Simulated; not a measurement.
# Ge7H (hydrogen-terminated (111) film, 14 layers): the gap up the ladder of methods, part 2 of 2

Aim: the gap of Ge7H (hydrogen-terminated (111) film, 14 layers) at several levels of theory on one structure, with the time that each takes.

Density functionals, hybrids and G0W0, plane waves, PAW. Known limits of the many-body steps: finite bands, screening cutoff and k mesh; no spin-orbit coupling in G0W0.

So far. Step 3 (PBEsol+SOC on the 6×6×1 mesh): Over mesh and listed points the gap is 0.132 eV, direct, at k = Γ. PBEsol+SOC against PBEsol: 0.132 − 0.229 = −0.097 eV, with the same mesh, set of files (read in its fully relativistic form for the spin-orbit run) and cutoff, and both edges at the same k points.

## Step 5: G0W0@PBEsol, 6×6×1 mesh, 1433 empty bands, screening to 75 eV, PAW set soft_1 files

G0W0 replaces the xc potential by a self-energy built once from the orbitals of the start. Levels are corrected in the window of bands that the input names, at points of the mesh.

This step: G0W0 on PBEsol, plane waves, PAW; PAW set soft_1.

The input, input.yaml:

```yaml
crystal:
  lattice:
    - [4.000810168, 0.0, 0.0]
    - [-2.000405084, 3.4648032412, 0.0]
    - [0.0, 0.0, 70.1]
  atoms:
    - { symbol: Ge, position: [0.3333333333, 0.6666666667, 0.3548034974] }
    - { symbol: Ge, position: [0.0, 0.0, 0.3659580372] }
    - { symbol: Ge, position: [0.0, 0.0, 0.4008319631] }
    - { symbol: Ge, position: [0.6666666667, 0.3333333333, 0.4125004126] }
    - { symbol: Ge, position: [0.6666666667, 0.3333333333, 0.4474867353] }
    - { symbol: Ge, position: [0.3333333333, 0.6666666667, 0.4591571003] }
    - { symbol: Ge, position: [0.3333333333, 0.6666666667, 0.4941634775] }
    - { symbol: Ge, position: [0.0, 0.0, 0.5058365225] }
    - { symbol: Ge, position: [0.0, 0.0, 0.5408428997] }
    - { symbol: Ge, position: [0.6666666667, 0.3333333333, 0.5525132647] }
    - { symbol: Ge, position: [0.6666666667, 0.3333333333, 0.5874995874] }
    - { symbol: Ge, position: [0.3333333333, 0.6666666667, 0.5991680369] }
    - { symbol: Ge, position: [0.3333333333, 0.6666666667, 0.6340419628] }
    - { symbol: Ge, position: [0.0, 0.0, 0.6451965026] }
    - { symbol: H, position: [0.3333333333, 0.6666666667, 0.3326506623] }
    - { symbol: H, position: [0.0, 0.0, 0.6673493377] }
  periodic: [true, true, false]
kpoints:
  mp_grid: { grid: [6, 6, 1] }
hamiltonian:
  xc: pbesol
  pseudopotentials: { kind: paw, paw: { folder: soft_1 }, xc_functional: pbe }
scf:
  occupations: { method: fixed }
  convergence: { dr2_threshold: 1.0e-10 }
gw:
  n_empty_bands: 1433
  ecut_chi: 75.0
  qp_bands: [v4, c4]
  qp_kpoints: band_edges
  screening: { model: contour_deformation }
```

Started as:

```console
> dft run input.yaml --threads 3 --pin off --max-ram 92160MiB --backend cuda --events-out ev --progress --plain --runs-dir out --devices 1 --max-vram 13GiB
```

Numbers of over 12 decimals in the logs are rounded to 6 here.

The program printed:

```text
GPUs: using 1 of 1 available (devices: 1).
[...]
GPU FFT provider: cuFFT
GPU libraries: cuBLAS 13.8.2, cuFFT 12.4.0, cuSOLVER 12.3.4
Crystal: 16 atoms, lattice volume = 971.728 Å³
Basis set: ecut = 420 eV, 19147 PW (Γ)
Bands: 119, of which v1, the nominal top of the filled ones, is band 99 counted from 1 (98 counted from 0)
Symmetry: 12 space group operations
[...]
k-points: 7 of 36
[...]
0   103     -3.7306   -10.8591    -3.3845   -14.5946  0.7035    -3.3691    -3.3795  root
[...]
6   100     -2.5473    -7.8387    -3.8165   -11.8077  0.7193    -2.3918    -2.3948  root
     6   101     -2.5125    -7.8564    -3.8195   -11.8277  0.7186    -2.3577    -2.3607  root
     6   102     -2.5125    -7.8564    -3.8195   -11.8277  0.7186    -2.3577    -2.3607  root
     6   103     -1.8927    -7.7757    -4.0052   -11.9903  0.7738    -1.6505    -1.6833  root
[key lines of the parts left out:]
SCF converged after 15 iterations
Free energy (F): -59579.606264 eV
Fermi energy:    -4.228960 eV
```

It took 2.3 min on 1 × NVIDIA H100 80GB HBM3 (shared by 6 runs) with 3 threads of AMD EPYC 7R13 (Zen 3), shared host; peak memory 8 GiB; 3.4 min of CPU time.

This step gave:

```yaml
bands_summed: 1532
plane_waves_in_the_screening_matrix: 1401
g0w0_gap_over_the_corrected_points: 0.7198 eV
k_of_the_valence_top: 0, 0, 0
k_of_the_conduction_bottom: 0, 0, 0
starting_gap_on_the_mesh: 0.2285 eV
z_at_the_valence_top: 0.7140
z_at_the_conduction_bottom: 0.7168
least_direct_g0w0_gap_over_the_corrected_points: 0.7198 eV
```

Over 5 of 7 irreducible mesh points the G0W0 gap is 0.720 eV, direct, at k = Γ. The PBEsol gap of this run on the mesh is 0.228 eV. The two states that bound the G0W0 gap lie that far apart at the start, so the correction of the gap is 0.720 − 0.228 = +0.492 eV.

## Step 6: The ladder

Each gap is the least one over the points named; times are wall times on shared hosts, not benchmarks. A G0W0 time includes the run's own self-consistent start. Runs with listed points see these and the mesh alone, so an edge that moves elsewhere is missed. Rows marked * are further runs, not shown as steps, whose inputs differ from the G0W0 step on the same start in the columns given; solver thresholds can differ too. Rows marked ? have an edge level that the program doubts.

| level | mesh | files, cutoff | bands summed, screening | points | gap (eV) | valence top | conduction bottom | least direct gap (eV) | time |
| --- | --- | --- | --- | --- | --- | --- | --- | --- | --- |
| PBEsol | 6×6×1 | soft_1 PAW, 420 eV | - | mesh and path | 0.229 | Γ | Γ | 0.229 | 13 s |
| PBEsol+SOC | 6×6×1 | soft_1 PAW, 420 eV | - | mesh and listed points | 0.132 | Γ | Γ | 0.132 | 19 s |
| HSE06 | 6×6×1 | soft_1 PAW, 420 eV | - | mesh and listed points | 0.926 | Γ | Γ | 0.926 | 3.2 min |
| G0W0@PBEsol*? | 6×6×1 | soft_1 PAW, 420 eV | 678, 41 eV | 5 of 7 irreducible mesh points | 0.809 | Γ | Γ | 0.809 | 88 s |
| G0W0@PBEsol | 6×6×1 | soft_1 PAW, 420 eV | 1532, 75 eV | 5 of 7 irreducible mesh points | 0.720 | Γ | Γ | 0.720 | 2.3 min |

## Step 7: What came out

```json
{"PBEsol, over mesh and path": "0.229 eV", "PBEsol+SOC, over mesh and listed points": "0.132 eV", "HSE06, over mesh and listed points": "0.926 eV", "G0W0@PBEsol (1532 bands, 6×6×1), over 5 of 7 irreducible mesh points": "0.720 eV", "known limits": "finite bands, screening cutoff and k mesh; no spin-orbit coupling in G0W0"}
```

**Reading.** The rows run from 0.132 eV (PBEsol+SOC) to 0.926 eV (HSE06). They differ in bands and screening cutoff of G0W0 and the points over which the gap was sought as well as in level, so only pairs that share these are like for like. PBEsol+SOC against PBEsol: 0.132 − 0.229 = −0.097 eV, with the same mesh, set of files (read in its fully relativistic form for the spin-orbit run) and cutoff, and both edges at the same k points. The spin-orbit run sees mesh and listed points alone, so its gap is an upper bound: the coupling can move an edge off these points, and the change over the zone, its sign included where it is small, is not known. G0W0@PBEsol (1532 bands, 6×6×1) moves the gap of its own start on the mesh by 0.720 − 0.228 = +0.492 eV, between the same two levels. Both edges that PBEsol shows over mesh and path lie at k points where levels were corrected. Levels at other points were not corrected, so a lower G0W0 gap elsewhere in the zone is not ruled out. What spin-orbit coupling does to the G0W0 levels was not computed, so no sum with the G0W0 gap is formed. For G0W0@PBEsol: from 678 bands and 41 eV to 1532 bands and 75 eV the gap moves by 0.720 − 0.809 = −0.089 eV; bands and screening cutoff rise together, so their parts are not told apart. Two runs can't test a law of convergence, so the limit is not known. The G0W0 runs are scalar-relativistic. No pair of G0W0 runs that differ in the mesh alone is shown (6×6×1 is a supercell whose nearest images lie 24 Å apart), so the error from the mesh is not known here. G0W0 is shown with one set of atomic data (soft_1 PAW), so the error from the files is not known here. Failed or unusable runs of this series, left out of the table: G0W0@HSE06 (6×6×1 mesh, soft_1 PAW files, 420 eV, 666 empty bands) reached its time limit after 17 min.

[Paths, hosts, dates, memory and timing lines, banners, echoed tables and standing remarks are left out of the program output.]

[Logs are printed without paths, hosts, clocks, repeated set-up lines and the standing remarks that a program may print on its own settings, such as how far it seeks lower states.]

[Runs of the session that timed out or met a known fault of the program may be left out.]

[Cells called generated may have been cut or substituted from an entry of the Crystallography Open Database or the Materials Project.]

[Hosts, paths, dates, database ids (printed as entryN), source tags and the programs' standing remarks are cut or masked in the printed files.]
